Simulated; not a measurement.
# NaYTeS (built on the sites of a database entry of NaYS2): phonon inputs changed

Wanted: the effect of changed and faulty phonon settings on NaYTeS (built on the sites of a database entry of NaYS2).

Program: an electronic-structure code. Level of theory: DFT PBE+D3(BJ), scalar-relativistic, plane waves, PAW. Results are calculated unless marked as measured.

The structure was built from a prototype and need not be the compound's stable phase.

In doubt: the program warns that the response may not be converged on this k-mesh, which bears on the force constants and all frequencies.

## Step 1: The starting structure

Symmetry: R3m, No. 160, trigonal system. Conventional cell: a = 4.131 Å, b = 4.131 Å, c = 20.960 Å, α = 90.00°, β = 90.00°, γ = 120.00°. Na has 3 S at 2.94 Å and 3 Te at 3.11 Å nearest. Nearest to Y lie 3 S at 2.76 Å and 3 Te at 3.04 Å. Nearest to Te lie 3 Y at 3.04 Å and 3 Na at 3.11 Å. S has 3 Y at 2.76 Å and 3 Na at 2.94 Å nearest. Farther neighbours and most contacts between anions are not listed.

Coordinates:

```cif
data_structure
_symmetry_space_group_name_H-M 'P 1'
_symmetry_Int_Tables_number 1
_cell_length_a 7.3824
_cell_length_b 7.3824
_cell_length_c 7.3824
_cell_angle_alpha 32.492
_cell_angle_beta 32.492
_cell_angle_gamma 32.492
_cell_volume 103.23
loop_
_atom_site_label
_atom_site_type_symbol
_atom_site_fract_x
_atom_site_fract_y
_atom_site_fract_z
_atom_site_occupancy
Na1 Na 0.00797 0.00797 0.00797 1
Y2 Y 0.48958 0.48958 0.48958 1
Te3 Te 0.24585 0.24585 0.24585 1
S4 S 0.75660 0.75660 0.75660 1
```

## Step 2: Linear response at the zone centre

The cell comes from relaxations at this level that are not shown. The zone centre comes first: it holds the modes that light can see, as far as symmetry allows. The response to a homogeneous field gives the Born charges and the dielectric tensor, and its change with displacement the Raman tensors.

The input, input.yaml:

```yaml
crystal:
  lattice:
    - [2.0652939923, 1.1923980424, 6.9865904464]
    - [-2.0652939923, 1.1923980424, 6.9865904464]
    - [0.0, -2.3847960848, 6.9865904464]
  atoms:
    - { symbol: Na, position: [0.0079661827, 0.0079661827, 0.0079661827] }
    - { symbol: "Y", position: [0.4895830921, 0.4895830921, 0.4895830921] }
    - { symbol: Te, position: [0.2458510347, 0.2458510347, 0.2458510347] }
    - { symbol: S, position: [0.7565996905, 0.7565996905, 0.7565996905] }
kpoints:
  mp_grid: { grid: [6, 6, 6] }
hamiltonian:
  xc: pbe
  dispersion: d3bj
scf:
  occupations: { method: fixed }
output:
  eigenvalues: true
phonons:
  method: dfpt
  dielectric: true
  rigid_motions: translations
  raman: true
```

Launch:

```console
> dft run input.yaml --threads 8 --pin off --max-ram 14336MiB --backend cpu --events-out ev --progress --plain --runs-dir out
```

Numbers of over 12 decimals in the logs are rounded to 6 here.

Log:

```text
Engine: dft, aarch64-unknown-linux-gnu
Pseudopotentials: kind: paw
Pseudopotential: Na, paw, valence charge 9, recommended cutoff 420 eV (normal), Na.paw
Pseudopotential: Y, paw, valence charge 11, recommended cutoff 420 eV (normal), Y.paw
Pseudopotential: Te, paw, valence charge 16, recommended cutoff 420 eV (normal), Te.paw
Pseudopotential: S, paw, valence charge 6, recommended cutoff 420 eV (normal), S.paw
Functional definition: PBE
  parameter kappa = 0.804
  parameter beta = 0.066725
  exchange = pbe_x(kappa = kappa, mu = beta*pi^2/3)
  correlation = pbe_c(beta = beta)
Crystal: 4 atoms, lattice volume = 103.233 Å³
Basis set: ecut = 420 eV, 1991 PW (Γ), exchange–correlation on 100×100×100 points (8 copies of the dense FFT grid, shifted against one another)
Bands: 26, of which v1, the nominal top of the filled ones, is band 21 counted from 1 (20 counted from 0)
Symmetry: 6 space group operations
k-points: 68 of 216 (irreducible under 2 space group operations, time reversal used)
Non-local potential: Na, projectors of the file, l = 0: 3, l = 1: 2, l = 2: 1
Non-local potential: Y, projectors of the file, l = 0: 3, l = 1: 2, l = 2: 2, l = 3: 1
Non-local potential: Te, projectors of the file, l = 0: 2, l = 1: 2, l = 2: 2, l = 3: 2
Non-local potential: S, projectors of the file, l = 0: 2, l = 1: 2, l = 2: 2
PAW form: soft (Blöchl's): semilocal exchange-correlation on the pseudo side does not see the compensation charge
PAW one-centre angular grid: Na, 110 points (default); XC on 64 Gauss nodes
PAW one-centre angular grid: Y, 590 points (default); XC on 64 Gauss nodes
PAW one-centre angular grid: Te, 590 points (default); XC on 64 Gauss nodes
PAW one-centre angular grid: S, 110 points (default); XC on 64 Gauss nodes
Initial density: superposition of atomic densities (neutral atoms: chi_scale 0, normalization atom), corrected by the library's trained network
Initial wavefunctions: pseudopotential atomic-orbital guess
Functional: x = pbe(κ = 0.804, μ = 0.219515), c = pbe(β = 0.066725)
SCF iter   1: F=—  HF=-13224.733350 eV  |F-HF|=—  |Δ(HF+E_count)|=         —  Δρ=1.30e-3  dr2=5.69e-3  ethr=1.77e-3  ⟨swp⟩=5.0  Hψ=6872  notcnv=0  defer=159
preconditioner: auto → Resta (q_TF=auto, 2.349 Å⁻¹)  ε∞=4.4  [insulator: Δε(μ)=1.091 eV  Ē_g=7.896 eV  n_scr=28 (ndim 8)  ℏωp=14.6 eV  f_vac=0.002  ε∞_Penn≈4.4]
SCF iter   2: F=—  HF=-13224.730510 eV  |F-HF|=—  |Δ(HF+E_count)|=   2.84e-3  Δρ=7.04e-4  dr2=1.31e-3  ethr=1.36e-5  ⟨swp⟩=2.9  Hψ=3537  notcnv=0  defer=204
SCF iter   3: F=—  HF=-13224.730322 eV  |F-HF|=—  |Δ(HF+E_count)|=   1.89e-4  Δρ=3.11e-4  dr2=2.08e-4  ethr=3.13e-6  ⟨swp⟩=3.0  Hψ=3128  notcnv=0  defer=204
SCF iter   4: F=—  HF=-13224.730292 eV  |F-HF|=—  |Δ(HF+E_count)|=   3.00e-5  Δρ=1.16e-4  dr2=2.39e-5  ethr=4.94e-7  ⟨swp⟩=2.1  Hψ=2104  notcnv=0  defer=203
SCF iter   5: F=—  HF=-13224.730294 eV  |F-HF|=—  |Δ(HF+E_count)|=   2.28e-6  Δρ=2.83e-5  dr2=1.17e-6  ethr=5.68e-8  ⟨swp⟩=2.0  Hψ=2256  notcnv=0  defer=79
SCF iter   6: F=—  HF=-13224.730355 eV  |F-HF|=—  |Δ(HF+E_count)|=   6.09e-5  Δρ=8.37e-6  dr2=1.35e-7  ethr=2.79e-9  ⟨swp⟩=2.2  Hψ=2989  notcnv=0  defer=68
SCF iter   7: F=—  HF=-13224.730355 eV  |F-HF|=—  |Δ(HF+E_count)|=   3.82e-8  Δρ=2.65e-6  dr2=9.99e-9  ethr=3.22e-10  ⟨swp⟩=2.0  Hψ=2966  notcnv=0  defer=68
SCF iter   8: F=—  HF=-13224.730355 eV  |F-HF|=—  |Δ(HF+E_count)|=   5.57e-9  Δρ=7.13e-7  dr2=5.80e-10  ethr=2.38e-11  ⟨swp⟩=2.0  Hψ=2992  notcnv=0  defer=68
SCF iter   9: F=-13224.730355 eV  HF=-13224.730355 eV  |F-HF|=1.46e-11  |Δ(HF+E_count)|=  3.46e-10  Δρ=2.42e-7  dr2=6.73e-11  ethr=1.00e-12  ⟨swp⟩=13.9  Hψ=11802  notcnv=0
SCF 1 converged in 9 iterations: F = -13224.730355 eV  dr2 = 6.73e-11
  greatest PAW one-centre occupation: 0.999 electrons in one spin orbital (limit 2), on the Na atom at site 0 (counted from 0), in its partial waves of l = 0
NSCF: frozen V_eff on 5 k-points
DFPT response loops at Γ: preconditioner auto → Resta (q_TF=auto, 2.349 Å⁻¹)  ε∞=7.5 (no band partly filled); β = 1.00, the filter's whole step (`scf.mixing.beta` (0.50) is not read by the response loops at its default; to damp them type it under 1.00, their step now; it binds the ground state too); Broyden in place of MSR1
── the response to a field inside a basis, on 12×12×12 k-points: an SCF that follows is theirs, and a resumed run solves both again ──
Bands: 22, of which v1, the nominal top of the filled ones, is band 21 counted from 1 (20 counted from 0)
k-points: 182 of 1728 (time reversal used)
Initial density: handed on by an earlier stage of this run
Initial wavefunctions: pseudopotential atomic-orbital guess (no wavefunctions were taken with the density)
Eigensolver: Dense (182 Hₖ)
SCF iter   1: F=—  HF=-13224.728030 eV  |F-HF|=—  |Δ(HF+E_count)|=         —  Δρ=1.60e-4  dr2=5.06e-5  ethr=1.00e-1
preconditioner: auto → Resta (q_TF=auto, 2.349 Å⁻¹)  ε∞=6.2  [insulator: Δε(μ)=1.063 eV  Ē_g=6.427 eV  n_scr=28 (ndim 8)  ℏωp=14.6 eV  f_vac=0.002  ε∞_Penn≈6.2]
SCF iter   2: F=—  HF=-13224.728024 eV  |F-HF|=—  |Δ(HF+E_count)|=   6.62e-6  Δρ=8.38e-5  dr2=1.15e-5  ethr=1.20e-7
SCF iter   3: F=—  HF=-13224.728023 eV  |F-HF|=—  |Δ(HF+E_count)|=   6.85e-7  Δρ=2.10e-5  dr2=7.51e-7  ethr=2.74e-8
SCF iter   4: F=—  HF=-13224.728023 eV  |F-HF|=—  |Δ(HF+E_count)|=   9.60e-8  Δρ=5.37e-6  dr2=4.39e-8  ethr=1.79e-9
SCF iter   5: F=—  HF=-13224.728023 eV  |F-HF|=—  |Δ(HF+E_count)|=   2.06e-8  Δρ=1.15e-6  dr2=2.44e-9  ethr=1.05e-10
SCF iter   6: F=—  HF=-13224.728023 eV  |F-HF|=—  |Δ(HF+E_count)|=   1.14e-9  Δρ=4.14e-7  dr2=2.10e-10  ethr=5.80e-12
SCF iter   7: F=-13224.728023 eV  HF=-13224.728023 eV  |F-HF|=5.46e-12  |Δ(HF+E_count)|=  7.09e-11  Δρ=1.78e-7  dr2=3.11e-11  ethr=1.00e-12
SCF 1 converged in 7 iterations: F = -13224.728023 eV  dr2 = 3.11e-11
DFPT response loops at Γ: mixed as the last ones told, above
DFPT response loops at Γ: mixed as the last ones told, above
WARN: field response: the Raman tensors and χ⁽²⁾ stand inside a basis, whose 12×12×12 points do not settle the susceptibility there: take them as unconverged, whatever they are read to err by, and compare with a denser kpoints.mp_grid
WARN: field response: inside a basis, on 12×12×12 points, no mesh in reach settles it: take ε∞, Z* and everything formed from them with what they may err, as stated (eps_inf_uncertainty, zstar_uncertainty_e), and compare with field_mesh: kpoints on a denser kpoints.mp_grid
WARN: field response: ε∞ stands inside a basis, on 12×12×12 points; the force constants stand on the 6×6×6 k-mesh, whose period is 11.15 times the interband length at k = (0.0000, 0.0000, 0.0000), direct gap 2.165 eV, under 14: take them and everything formed from them as unconverged, and compare with a denser kpoints.mp_grid
SCF converged after 9 iterations
Free energy (F): -13224.730355 eV
Harris-Foulkes:  -13224.730355 eV  (|F-HF|=1.46e-11)
Internal energy: -13224.730355 eV  (E = F + TS)
E sigma→0 (E₀):  -13224.730355 eV
Fermi energy:    7.535782 eV
--- Per-component energies (eV) ---
  E_band       = -578.937922
  E_kinetic    = 716.070976
  E_local      = -3385.344629  (includes V_loc(G=0)·N_el)
  E_nonlocal   = -116.751711
  E_hartree    = 1565.237209
  E_xc         = -436.566701
  E_vxc        = -444.525654  (∫ρ·V_xc dr)
  E_paw        = -8351.696143  (= ΣΔE_a)
  E_vpaw       = -478.861088  (= ΣTr[D̂ρ^β])
  E_aug_tail   = -0.000229  (compensation charges beyond the density's cutoff)
  E_ewald      = -3214.308295
  E_disp       = -1.370831  (pairwise vdW)
  E_smearing   = -0.000000  (= −TS)
  E_closure    = 0.000000  (closes the sum)
  Σ components = -13224.730355   (vs F -13224.730355, Δ=0.00e0)
--- Band table (eV; the first three rows and the last of 68) ---
  k-point 0: bands = [... 17 lower, 4.8483, 6.6404, 7.5358, 7.5358, 9.7004, 9.7004, 9.9108, 10.3230, ... 1 higher]
  k-point 1: bands = [... 17 lower, 4.8712, 6.1449, 6.7126, 7.1621, 9.5035, 10.1888, 10.2327, 10.9264, ... 1 higher]
  k-point 2: bands = [... 17 lower, 4.8243, 4.8686, 6.0196, 6.7477, 9.1584, 10.7256, 10.9238, 11.6581, ... 1 higher]
  k-point 67: bands = [... 17 lower, 4.8754, 5.1152, 7.4348, 7.4348, 9.7313, 9.7313, 9.9730, 11.4913, ... 1 higher]
--- Phonons (Γ-DFPT): 8 representative perturbations + reference, on 68 of 216 k-points (Σ response iterations 25) ---
  k mesh reduced under 2 symmetry operations, with k and −k counted as one. Each operation leaves every solved perturbation unchanged. A smaller set is not considered because the run solves the response to a homogeneous field
  ASR residual: 2.190e-4 → 0.000e0 eV/Å²; symmetrization residual: 2.497e-5 eV/Å²
  pairwise dispersion correction: d3bj (s6 = 1.0, s8 = 0.7875, a1 = 0.4289, a2_bohr = 4.4407), with the weights of each atom's references fixed at the reference crystal's, and the forces and stress that the weights' published response gives there kept as a pressure on the atom's counted neighbours (hamiltonian.dispersion)
  ASR residual per site (eV/Å²): 2.02e-4 2.51e-5 2.19e-4 3.73e-5
  Γ frequencies (cm⁻¹): 0.00 0.00 0.00 114.66 114.66 132.06 132.06 163.47 189.20 198.23 198.23 241.14
  ε∞ (high-frequency dielectric tensor):
        7.779116     0.000000     0.000000
        0.000000     7.779116    -0.000000
        0.000000    -0.000000     5.344736
  ε⁰ (static dielectric tensor: ions relaxed, cell fixed):
       17.229708     0.000000    -0.000000
        0.000000    17.229708    -0.000000
       -0.000000    -0.000000     9.638743
  ε⁰ − ε∞ (ionic part):
        9.450593     0.000000    -0.000000
        0.000000     9.450593    -0.000000
       -0.000000    -0.000000     4.294008
  softest optical mode at Γ: 114.66 cm⁻¹; the repairs (sum rule, projections) moved no ω² at Γ by more than (2.44 cm⁻¹)²
  Born effective charges Z* (e; rows j = field, columns β = displacement):
    site 0:
         1.09082    0.00000    0.00000
         0.00000    1.09082   -0.00000
        -0.00000   -0.00000    1.73123
    site 1:
         4.34596    0.00000    0.00000
         0.00000    4.34596   -0.00000
         0.00000   -0.00000    1.93426
    site 2:
        -2.50519    0.00000    0.00000
         0.00000   -2.50519    0.00000
        -0.00000    0.00000   -1.61949
    site 3:
        -2.93158    0.00000   -0.00000
        -0.00000   -2.93158    0.00000
         0.00000    0.00000   -2.04599
  Z* charge neutrality: 2.784e-3 e pre-enforcement
  solved inside a basis spanned on kpoints, on 12×12×12 k-points, which do not settle them: ε∞ is read to err by 4.8e-2, Z* by 3.2e-2 e (field_mesh: kpoints solves on kpoints); Z* is corrected for what the basis lacks
  Raman tensors (in the event stream and the table raman_tensors.tsv): an entry may err by 1.3e1 Å², one of the second-order susceptibility by 4.3e1 pm/V (basis, points and sum rule); their sum over the sites missed zero by 6.869e-4 Å² ahead of its enforcement
  optical modes at Γ without the LO–TO term, one row a degenerate level:
      ω (cm⁻¹)  modes    IR ((D/Å)²/amu)  static Raman (Å⁴/amu)  depolarisation
        114.66      2             3.8404                48.9516           0.750
        132.06      2             1.1837                12.1205           0.750
        163.47      1             2.9145                32.0535           0.006
        189.20      1             1.9101               420.2253           0.016
        198.23      2            21.8049                21.5688           0.750
        241.14      1             2.6405               314.9623           0.134
  optical modes at Γ + LO–TO along q̂ = [1.0000, 0.0000, 0.0000]:
      ω (cm⁻¹)  modes    IR ((D/Å)²/amu)  static Raman (Å⁴/amu)  depolarisation
        114.66      1             1.9202                24.4758           0.750
        122.29      1             0.2019                 3.6634           0.750
        132.06      1             0.5918                 6.0603           0.750
        136.12      1             0.2392                 4.4821           0.750
        163.47      1             2.9145                32.0535           0.006
        189.20      1             1.9101               420.2253           0.016
        198.23      1            10.9024                10.7844           0.750
        241.14      1             2.6405               314.9623           0.134
        268.38      1            12.9734               314.7225           0.750
  optical modes at Γ + LO–TO along q̂ = [0.0000, 1.0000, 0.0000]:
      ω (cm⁻¹)  modes    IR ((D/Å)²/amu)  static Raman (Å⁴/amu)  depolarisation
        114.66      1             1.9202                24.4758           0.750
        122.29      1             0.2019                 3.6634           0.750
        132.06      1             0.5918                 6.0603           0.750
        136.12      1             0.2392                 4.4821           0.750
        163.47      1             2.9145                32.0535           0.006
        189.20      1             1.9101               420.2253           0.016
        198.23      1            10.9024                10.7844           0.750
        241.14      1             2.6405               314.9623           0.134
        268.38      1            12.9734               314.7225           0.750
  optical modes at Γ + LO–TO along q̂ = [0.0000, 0.0000, 1.0000]:
      ω (cm⁻¹)  modes    IR ((D/Å)²/amu)  static Raman (Å⁴/amu)  depolarisation
        114.66      2             3.8404                48.9516           0.750
        132.06      2             1.1837                12.1205           0.750
        175.25      1             0.2569               217.2846           0.008
        198.23      2            21.8049                21.5688           0.750
        207.83      1             1.1646               346.7094           0.022
        275.00      1             6.0436               377.3108           0.308
```

The job ended after 7.7 min (8 threads of Arm Neoverse V2, shared host; peak memory 3.6 GiB; 59 min of CPU time).

Numbers from this step:

```yaml
gap_on_the_k_mesh: 1.053 eV
volume_per_atom: 25.81 Å³
sum_rule_residual_before_enforcement: 2.19e-4 eV/Å²
miss_of_the_charge_sum_rule: 0.002784 e
estimated_error_of_the_dielectric_tensor: 0.04831
estimated_error_of_the_born_charges: 0.03225 e
point_group: 3m
highest_optical_mode_at_the_zone_centre_no_lo_to_term: 241.1 cm⁻¹
lowest_optical_zone_centre_mode: 114.7 cm⁻¹
mean_high_frequency_dielectric_constant: 6.968
largest_born_charge_third_of_the_trace: 3.542 e
mean_static_dielectric_constant: 14.70
top_of_the_zone_centre_spectrum_with_the_field: 275 cm⁻¹
```

Without the LO-TO term. Patterns of degenerate modes are one choice out of their space. The modes at Γ (shares of kinetic energy by element, %):

```
mode  frequency (cm⁻¹)  symmetry  Na %  Y %  Te %  S %
   1               0.0  acoustic     8   33    47   12
   2               0.0  acoustic     8   33    47   12
   3               0.0  acoustic     8   33    47   12
   4             114.7         E     4   50    39    6
   5             114.7         E     4   50    39    6
   6             132.1         E    83    1    14    2
   7             132.1         E    83    1    14    2
   8             163.5        A1    44   12    41    2
   9             189.2        A1    44   19    11   27
  10             198.2         E     4   16     0   80
  11             198.2         E     4   16     0   80
  12             241.1        A1     4   36     0   60
```

Displacements in mode 4 (114.7 cm⁻¹), the largest set to 1:
```
Na1 -0.05 -0.58  0.00
Y2   0.08  1.00  0.00
Te3 -0.06 -0.74  0.00
S4   0.05  0.59  0.00
```

Displacements in mode 6 (132.1 cm⁻¹), the largest set to 1:
```
Na1 -0.02  1.00  0.00
Y2   0.00 -0.06  0.00
Te3  0.00 -0.17  0.00
S4   0.00  0.14  0.00
```

Before it was imposed, the acoustic sum rule was missed by 2.2e-4 eV/Å² and the charge sum rule by 0.0028 e. Small misses are needed for a sound result but don't prove that mesh and cutoff are converged. The lowest optical mode is real, 115 cm⁻¹.

The log warns of the k mesh: “the force constants stand on the 6×6×6 k-mesh, whose period is 11.15 times the interband length at k = (0.0000, 0.0000, 0.0000), direct gap 2.165 eV, under 14: take them and everything formed from them as unconverged”.

(Part 1 of 2 ends here.)

[Logs are printed without paths, hosts, clocks, repeated set-up lines and the standing remarks that a program may print on its own settings, such as how far it seeks lower states.]

[Hosts, paths, dates, database ids (printed as entryN), source tags and the programs' standing remarks are cut or masked in the printed files.]
